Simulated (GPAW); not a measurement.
Two runs on MgI2 (2H monolayer).

The cell holds 3 atoms: 1 Mg and 2 I. Cell: a = 3.981 Å, b = 3.981 Å, c = 14.600 Å, α = 90.0°, β = 90.0°, γ = 120.0°. Vacuum lies along c.

```
Mg I
1.0
     3.98069    0.00000    0.00000
    -1.99034    3.44737    0.00000
     0.00000    0.00000   14.60000
Mg I
1 2
Direct
  0.33333 0.66667 0.50000
  0.66667 0.33333 0.62475
  0.66667 0.33333 0.37525
```

The structure was relaxed with LDA. The runs that relaxed it are not among those shown. Spin-orbit coupling is left out unless a run names it.

The first (GPAW, one-shot HSE06 on LDA, PAW, 9×9×1 mesh, static) moved the gap on the mesh from 2.87 eV to 3.84 eV.

**Question.** What gap does the second give (GPAW, one-shot PBE0 on LDA, PAW, 9×9×1 mesh, static)?

4.57 eV, that is +0.73 eV from the first. A hybrid holds a fixed share of exchange, and no screening is computed.

Measured cost of this study's runs, whether or not they are used above (GPAW, MgI2, 3 atoms, k-mesh 9×9×1, cutoff 450 eV), all on 4 MPI ranks of Arm Neoverse V1, shared host:

| run | level | wall time |
| --- | --- | --- |
| SCF | LDA | 7.2 s |
| hybrid levels | HSE06 on LDA | 4.7 s |
| hybrid levels | PBE0 on LDA | 5.7 s |

Each time is that of one step. Some steps read the files of earlier runs, which need not all be listed here.

[Paths, hosts, dates, memory and timing lines, banners, echoed tables and standing remarks are left out of the program output.]

[Logs are printed without paths, hosts, clocks, repeated set-up lines and the standing remarks that a program may print on its own settings, such as how far it seeks lower states.]

[Runs of the session that timed out or met a known fault of the program may be left out.]

[Hosts, paths, dates, database ids (printed as entryN), source tags and the programs' standing remarks are cut or masked in the printed files.]
